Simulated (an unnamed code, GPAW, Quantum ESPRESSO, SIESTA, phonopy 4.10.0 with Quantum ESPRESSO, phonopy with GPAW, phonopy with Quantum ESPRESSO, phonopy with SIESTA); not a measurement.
# BeSi (Pm-3m): phonons from several programs

Wanted: supercells of BeSi (Pm-3m) of one size, with several sources of forces.

Program: Quantum ESPRESSO 7.5. Level of theory: DFT PBE, scalar-relativistic, plane waves, JTH PAW pseudopotentials (first level). Results are calculated unless marked as measured.

The structure was built from a prototype and need not be the compound's stable phase.

## (1) The starting structure

It takes space group Pm-3m (No. 221, cubic). The conventional cell has a = 2.796 Å, b = 2.796 Å, c = 2.796 Å, α = 90.00°, β = 90.00°, γ = 90.00°. Be has 8 Si at 2.42 Å nearest. Nearest to Si lie 8 Be at 2.42 Å. Farther neighbours are not listed.

Structure file:

```cif
data_structure
_symmetry_space_group_name_H-M 'P 1'
_symmetry_Int_Tables_number 1
_cell_length_a 2.7957
_cell_length_b 2.7957
_cell_length_c 2.7957
_cell_angle_alpha 90.000
_cell_angle_beta 90.000
_cell_angle_gamma 90.000
_cell_volume 21.85
loop_
_atom_site_label
_atom_site_type_symbol
_atom_site_fract_x
_atom_site_fract_y
_atom_site_fract_z
_atom_site_occupancy
Be1 Be 0.00000 0.00000 0.00000 1
Si2 Si 0.50000 0.50000 0.50000 1
```

## (2) A first look

A cheap run with smearing and empty bands tells whether the crystal has a gap, which sets the smearing width and the k meshes later on.

This step: DFT PBE, scalar-relativistic, plane waves, PAW; PAW set soft_1 (unnamed code).

input.yaml

```yaml
crystal:
  lattice:
    - [2.79565653, 0.0, 0.0]
    - [0.0, 2.79565653, 0.0]
    - [0.0, 0.0, 2.79565653]
  atoms:
    - { symbol: Be, position: [0.0, 0.0, 0.0] }
    - { symbol: Si, position: [0.5, 0.5, 0.5] }
kpoints:
  mp_grid: { grid: [6, 6, 6] }
hamiltonian:
  xc: pbe
  pseudopotentials: { kind: paw, paw: { folder: soft_1 } }
scf:
  occupations: { method: gaussian, width: 0.1 }
output:
  forces: true
  stress: true
  eigenvalues: true
```

Launch:

```console
> dft run input.yaml --threads 4 --pin off --max-ram 9216MiB --backend cpu --events-out ev --progress --plain --runs-dir out
```

Numbers of over 12 decimals in the logs are rounded to 6 here.

Log:

```text
Engine: dft, aarch64-unknown-linux-gnu
Pseudopotentials: kind: paw
Pseudopotential: Be, paw, valence charge 2, recommended cutoff 420 eV (normal), soft_1/Be.paw
Pseudopotential: Si, paw, valence charge 4, recommended cutoff 420 eV (normal), soft_1/Si.paw
Functional definition: PBE
  parameter kappa = 0.804
  parameter beta = 0.066725
  exchange = pbe_x(kappa = kappa, mu = beta*pi^2/3)
  correlation = pbe_c(beta = beta)
Crystal: 2 atoms, lattice volume = 21.850 Å³
Basis set: ecut = 420 eV, 437 PW (Γ), exchange–correlation on 40×40×40 points (8 copies of the dense FFT grid, shifted against one another)
Bands: 7, of which v1, the nominal top of the filled ones, is band 3 counted from 1 (2 counted from 0)
Symmetry: 48 space group operations
Space group: Pm-3m (ITA 221), of the structure as read, at distance tolerance 2.8e-5 Å
k-points: 20 of 216
Non-local potential: Be, projectors of the file, l = 0: 2, l = 1: 2, l = 2: 1
[...]
E_vpaw       = -2.724779  (= ΣTr[D̂ρ^β])
  E_aug_tail   = 0.000039  (compensation charges beyond the density's cutoff)
  E_ewald      = -179.185648
  E_smearing   = -0.014686  (= −TS)
  E_closure    = 0.000000  (closes the sum)
  Σ components = -727.455856   (vs F -727.455856, Δ=0.00e0)
--- Forces (eV/Å), atoms counted from 1 ---
  atom   1  Be     0.00000000    -0.00000000     0.00000000
  atom   2  Si     0.00000000     0.00000000     0.00000000
  max |Σ_I F_I| component: 1.31e-31 eV/Å
--- Stress (GPa, compression-positive) ---
        2.838218       0.000000       0.000000
       -0.000000       2.838218       0.000000
        0.000000       0.000000       2.838218
  P = ⅓ Tr σ = 2.8382 GPa (28.382 kbar)
--- Band table (eV; the first three rows and the last of 20) ---
  k-point 0: bands = [-3.6687, 11.7667, 11.7667, 11.7667, 14.7402, 14.7402, 19.0923, ... 4 higher]
  k-point 1: bands = [-3.2020, 8.2000, 12.2406, 12.2406, 15.2181, 17.6376, 20.6294, ... 4 higher]
  k-point 2: bands = [-1.8450, 4.2222, 13.6550, 13.6550, 16.5542, 18.8428, 19.1990, ... 4 higher]
  k-point 19: bands = [8.3929, 8.3929, 8.3929, 8.9855, 8.9855, 8.9855, 9.0912, ... 4 higher]
[key lines of the parts left out:]
SCF converged after 6 iterations
Free energy (F): -727.455856 eV
Fermi energy:    10.052761 eV
```

Wall time 0.9 s (4 threads of Arm Neoverse V2, shared host); peak memory 0.35 GiB.

Numbers from this step:

```yaml
pressure: 2.838 GPa
volume_per_atom: 10.92 Å³
gap_on_the_k_mesh: 0 eV
```

No gap opens on this mesh, so smearing is kept; the start stands at 2.8 GPa.

## (3) The level's own cell, Quantum ESPRESSO PBE

A level has its own equilibrium cell, which is sought here; levels that aren't relaxed below take the first one's cell. Plane waves with JTH PAW potentials: the basis doesn't move with the atoms and converges with the cutoff.

This step: DFT PBE, scalar-relativistic, plane waves, JTH PAW pseudopotentials (Quantum ESPRESSO 7.5).

relax.py

```python
import os
import numpy as np
from ase.io import read, write
from ase.calculators.espresso import Espresso, EspressoProfile
from ase.constraints import FixSymmetry
from ase.optimize import BFGS
from ase.filters import FrechetCellFilter

def calculator(label):
    return Espresso(profile=EspressoProfile(command='mpirun -n 4 pw.x -nk 4', pseudo_dir=os.path.abspath('pseudo')), directory=label,
                    pseudopotentials={'Be': 'Be.upf', 'Si': 'Si.upf'}, kpts=(16, 16, 16),
                    input_data=dict(ecutwfc=68.0, ecutrho=340.0, occupations='smearing', smearing='fd', degauss=0.00735, conv_thr=1e-10,
                                    mixing_beta=0.7, electron_maxstep=200, tprnfor=True, tstress=True))

atoms = read('POSCAR')
atoms.set_constraint(FixSymmetry(atoms, symprec=1e-3))
atoms.calc = calculator('relax')
opt = BFGS(FrechetCellFilter(atoms), trajectory='relax.traj')
if not opt.run(fmax=0.002, steps=80):
    raise RuntimeError('relaxation not converged')
print('cell', atoms.cell.cellpar().round(4), 'volume per atom', round(atoms.get_volume() / len(atoms), 4))
```

POSCAR

```
Be Si
 1.0000000000000000
     2.7956565300000000    0.0000000000000000    0.0000000000000000
     0.0000000000000000    2.7956565300000000    0.0000000000000000
     0.0000000000000000    0.0000000000000000    2.7956565300000000
 Be  Si 
   1   1
Direct
  0.0000000000000000  0.0000000000000000  0.0000000000000000
  0.5000000000000000  0.5000000000000000  0.5000000000000000
```

Launch:

```console
> python relax.py
```

Log:

```text
[clock times left out]
Step          Energy          fmax
BFGS:    0    -1036.616073        0.302140
BFGS:    1    -1036.619783        0.257267
BFGS:    2    -1036.630136        0.010363
BFGS:    3    -1036.630167        0.000378
cell [ 2.8381  2.8381  2.8381 90.     90.     90.    ] volume per atom 11.4296
```

The steps of the relaxation:

```
step  energy less that of the first step (eV)  volume (Å³)
   1                                   0.0000        21.85
   2                                  -0.0037        21.99
   3                                  -0.0141        22.82
   4                                  -0.0141        22.86
```

```
conventional cell, symmetrised  before  after  change
                         a (Å)   2.796  2.838  +1.5 %
                         b (Å)   2.796  2.838  +1.5 %
                         c (Å)   2.796  2.838  +1.5 %
              volume (Å³/atom)   10.92  11.43  +4.6 %
```

Final coordinates:

```cif
data_structure
_symmetry_space_group_name_H-M 'P 1'
_symmetry_Int_Tables_number 1
_cell_length_a 2.8381
_cell_length_b 2.8381
_cell_length_c 2.8381
_cell_angle_alpha 90.000
_cell_angle_beta 90.000
_cell_angle_gamma 90.000
_cell_volume 22.86
loop_
_atom_site_label
_atom_site_type_symbol
_atom_site_fract_x
_atom_site_fract_y
_atom_site_fract_z
_atom_site_occupancy
Be1 Be 0.00000 0.00000 0.00000 1
Si2 Si 0.50000 0.50000 0.50000 1
```

Worked out from the results:

| Property | Result |
| --- | --- |
| volume per atom | 11.43 Å³ |

The cutoff is raised for this step, since the stress converges more slowly than the forces and a low one would shrink the cell.

## (4) Forces on displaced supercells, Quantum ESPRESSO PBE (own cell)

Moving one atom of a 2×2×2 supercell by 0.03 Å and reading all forces gives a row of force constants; symmetry keeps the number of cells small.

forces.py

```python
import os
import numpy as np
from ase.io import read, write
from ase.calculators.espresso import Espresso, EspressoProfile
from glob import glob

def calculator(label):
    return Espresso(profile=EspressoProfile(command='mpirun -n 4 pw.x -nk 4', pseudo_dir=os.path.abspath('pseudo')), directory=label,
                    pseudopotentials={'Be': 'Be.upf', 'Si': 'Si.upf'}, kpts=(7, 7, 7),
                    input_data=dict(ecutwfc=50.0, ecutrho=250.0, occupations='smearing', smearing='fd', degauss=0.00735, conv_thr=1e-10,
                                    mixing_beta=0.7, electron_maxstep=200, tprnfor=True, tstress=False))

forces = []
for name in sorted(glob('POSCAR-*')):
    atoms = read(name, format='vasp')
    atoms.calc = calculator(name.replace('POSCAR', 'disp'))
    forces.append(atoms.get_forces())
    print(name, 'energy', round(atoms.get_potential_energy(), 6), 'eV  largest force', round(float(abs(forces[-1]).max()), 5), 'eV/A', flush=True)
np.save('forces.npy', np.array(forces))
```

POSCAR

```
Be Si
 1.0000000000000000
     2.8380509999999997    0.0000000000000000    0.0000000000000000
     0.0000000000000000    2.8380509999999997    0.0000000000000000
     0.0000000000000000    0.0000000000000000    2.8380509999999997
 Be  Si 
   1   1
Direct
  0.0000000000000000  0.0000000000000000  0.0000000000000000
  0.5000000000000000  0.5000000000000000  0.5000000000000000
```

displace.py

```python
import phonopy
from phonopy.interface.calculator import read_crystal_structure, write_supercells_with_displacements

cell, info = read_crystal_structure('POSCAR', interface_mode='vasp')
ph = phonopy.Phonopy(cell, supercell_matrix=[2, 2, 2], primitive_matrix='P')
ph.generate_displacements(distance=0.03)
write_supercells_with_displacements('vasp', ph.supercell, ph.supercells_with_displacements)
ph.save('phonopy_disp.yaml')
print(len(ph.supercells_with_displacements), 'displaced supercells of', len(ph.supercell), 'atoms')
```

Launch:

```console
> python displace.py
> python forces.py
```

Log:

```text
POSCAR-001 energy -8292.904671 eV  largest force 0.09588 eV/A
POSCAR-002 energy -8292.905235 eV  largest force 0.0753 eV/A
```

The largest force components lie between 0.075 and 0.096 eV/Å. The forces are taken at 50 Ry, well under the cutoff of the relaxation, so they carry a larger basis error.

## (5) From forces to phonons, Quantum ESPRESSO PBE (own cell)

Forces over shifts give the constants, symmetry fills in the rest, and the drift of the forces is removed so that the acoustic modes vanish at Γ. Only wavevectors that fit the supercell are exact.

phonons.py

```python
import numpy as np
import phonopy

ph = phonopy.load('phonopy_disp.yaml', produce_fc=False, is_nac=False)
f = np.load('forces.npy')
ph.forces = f - f.mean(axis=1, keepdims=True)
ph.produce_force_constants()
ph.symmetrize_force_constants()
ph.run_mesh([2, 2, 2], is_gamma_center=True)
for q, w, x in zip(ph.mesh.qpoints, ph.mesh.weights, ph.mesh.frequencies):
    print('q', np.round(q, 4), 'weight', w, 'THz', np.round(x, 3))
ph.run_mesh([15, 15, 15], is_gamma_center=True)
ph.run_thermal_properties(temperatures=[100, 300], cutoff_frequency=0.05)
for t, F, S, C in zip(*ph.thermal_properties.thermal_properties):
    print(f'T {t:.0f} K  F {F:.3f} kJ/mol  S {S:.3f} J/K/mol  Cv {C:.3f} J/K/mol')
```

Launch:

```console
> python phonons.py
```

Log:

```text
q [0. 0. 0.] weight 1 THz [-0.     0.     0.     9.499  9.499  9.499]
q [-0.5  0.   0. ] weight 3 THz [ 4.989  4.989  5.675  9.229 10.61  10.61 ]
q [-0.5 -0.5  0. ] weight 3 THz [-5.23  -5.23   5.27   9.837 10.766 10.766]
q [-0.5 -0.5 -0.5] weight 1 THz [3.348 3.348 3.348 8.206 8.206 8.206]
T 100 K  F 7.014 kJ/mol  S 11.355 J/K/mol  Cv 16.826 J/K/mol
T 300 K  F 1.536 kJ/mol  S 41.442 J/K/mol  Cv 35.624 J/K/mol
```

Worked out from the results:

```yaml
share_of_modes_beyond_3i_cm_minus1_on_the_dense_interpolated_mesh: 0.1776
lowest_frequency_on_the_path: -174.5 cm⁻¹
highest_optical_zone_centre_mode_no_lo_to_term: 316.8 cm⁻¹
lowest_optical_zone_centre_mode: 316.8 cm⁻¹
lowest_mode_on_the_q_mesh_acoustic_ones_at_the_zone_centre_apart: -174.5 cm⁻¹
```

No LO-TO term; unit eigenvectors of the mass-weighted matrix. The modes at Γ (shares of kinetic energy by element, %):

```
mode  frequency (cm⁻¹)  symmetry  Be %  Si %
   1               0.0       T1u    24    76
   2               0.0       T1u    24    76
   3               0.0       T1u    24    76
   4             316.8       T1u    76    24
   5             316.8       T1u    76    24
   6             316.8       T1u    76    24
```

Displacements in mode 4 (316.8 cm⁻¹), the largest set to 1:
```
Be1  0.00  1.00  0.00
Si2  0.00 -0.32  0.00
```

Frequencies (cm⁻¹) at each irreducible wavevector; negative means imaginary. Frequencies by wavevector:

```
 q (fractions)  star  mode 1  mode 2  mode 3  mode 4  mode 5  mode 6
         0 0 0     1       0       0       0   316.8   316.8   316.8
      -0.5 0 0     3   166.4   166.4   189.3   307.9   353.9   353.9
   -0.5 -0.5 0     3  -174.5  -174.5   175.8   328.1   359.1   359.1
-0.5 -0.5 -0.5     1   111.7   111.7   111.7   273.7   273.7   273.7
```

Phonopy, no LO-TO term. The phonon branches at the labelled points (cm⁻¹):

```
    point  branch 1  branch 2  branch 3  branch 4  branch 5  branch 6
        Γ         0         0         0       317       317       317
  halfway       123       123       129       314       334       334
        X       166       166       189       308       354       354
  halfway       -77        26       171       341       341       359
        M      -174      -174       176       328       359       359
  halfway       -84       149       153       312       338       357
        Γ         0         0         0       317       317       317
  halfway        75        75        94       333       338       338
        R       112       112       112       274       274       274
  halfway       -88       -71       150       311       335       352
        X       166       166       189       308       354       354
jump to R       112       112       112       274       274       274
  halfway      -118      -118       147       302       327       327
        M      -174      -174       176       328       359       359
```

The phonon branches as a text plot (rows in cm⁻¹):

```
    351 |     *****************       **           *******    ***
    329 | ****    **************** *** *****      ******     * **
    307 |*********           **********   ****   * **   **  ***
    284 |                                   *******       ***
    262 |
    239 |
    217 |
    195 |      **                                        *
    172 |     ************** *        *                ***    ***
    150 |    **  **         * *      * *           **** *   **
    128 |   **    *         ** *                ***    *   *
    105 |          *          *     *   *   ****          *
     83 |  *                   **      *****  *       *
     60 |                       *  * **         *          *
     38 | *        *       *     *  *                 *
     16 |*                         *                 *
     -7 |                       ***
    -29 |                     **         *  **   *
    -51 |                    *                   *
    -74 |                                 **      ****
    -96 |           *     * *                      **       *
   -119 |           **     *                                 *
   -141 |            *   **                                   *
   -163 |             ****                                     **
         Γ      X      M          Γ            R        X|R     M
```

The phonon density of states has structure finer than the step of the table below, so its rows give means over 25 cm⁻¹, whole bins alone (the curve runs from -183 to 383 cm⁻¹). Peaks (cm⁻¹: height): Be 336.9: 0.0630; Si -90.6: 0.0111, 162.3: 0.0349, 354.7: 0.0107.

Phonopy on the run's constants, 19x19x19 mesh, Gaussian sigma 4.0 cm-1. Table of phonon density of states by wavenumber; means over each step; values in 1/cm⁻¹/cell:

```
wavenumber (cm⁻¹)       Be       Si
             -150  0.00136  0.00339
             -125  0.00188  0.00519
             -100  0.00262  0.00815
              -75  0.00195  0.00667
              -50  0.00151  0.00538
              -25   6.7e-4  0.00244
                0   1.2e-4   4.5e-4
               25   9.1e-4  0.00342
               50   1.0e-3  0.00399
               75  0.00107  0.00484
              100  0.00122  0.00695
              125  0.00127   0.0124
              150   9.5e-4   0.0239
              175   1.5e-4   0.0149
              200   6.6e-7   6.4e-5
              225        0        0
              250   1.6e-7        0
              275  0.00139   3.7e-5
              300   0.0136   8.7e-4
              325   0.0414  0.00573
              350   0.0438  0.00960
```

The thermal lines of the log leave the imaginary modes out and are not taken as results.

The lowest mode on the 2×2×2 mesh, acoustic ones at Γ apart, is imaginary, 174i cm⁻¹.

## (6) Forces on displaced supercells, GPAW PBE dzp

Atomic orbitals (dzp) on a grid make a smaller and less complete basis than plane waves.

This step: DFT PBE, scalar-relativistic, numerical atomic orbitals (dzp), GPAW PAW setups (GPAW 26.7.0).

forces.py

```python
import os
import numpy as np
from ase.io import read, write
from gpaw import GPAW, FermiDirac
from glob import glob
from ase.parallel import parprint, world

def calculator(label):
    return GPAW(mode='lcao', basis='dzp', h=0.14, xc='PBE', kpts={'size': (6, 6, 6), 'gamma': True},
                occupations=FermiDirac(0.1), convergence={'density': 1e-7}, maxiter=200, txt=label + '.txt')

forces = []
for name in sorted(glob('POSCAR-*')):
    atoms = read(name, format='vasp')
    atoms.calc = calculator(name.replace('POSCAR', 'disp'))
    forces.append(atoms.get_forces())
    parprint(name, 'energy', round(atoms.get_potential_energy(), 6), 'eV  largest force', round(float(abs(forces[-1]).max()), 5), 'eV/A', flush=True)
if world.rank == 0:
    np.save('forces.npy', np.array(forces))
```

POSCAR is that of step 4.

displace.py is that of step 4.

Launch:

```console
> python displace.py
> mpirun -n 4 gpaw python forces.py
```

Log:

```text
POSCAR-001 energy -59.483374 eV  largest force 0.06717 eV/A
POSCAR-002 energy -59.482801 eV  largest force 0.10627 eV/A
```

Numbers from this step:

```
net force left over, by displaced cell : 0.00314, 0.00223 eV/Å
```

The largest force components lie between 0.067 and 0.11 eV/Å.

(Continued in part 2 of 3.)

[Host names and launcher messages were left out of these logs when they were recorded.]

[Logs are printed without paths, hosts, clocks, repeated set-up lines and the standing remarks that a program may print on its own settings, such as how far it seeks lower states.]

[Hosts, paths, dates, database ids (printed as entryN), source tags and the programs' standing remarks are cut or masked in the printed files.]
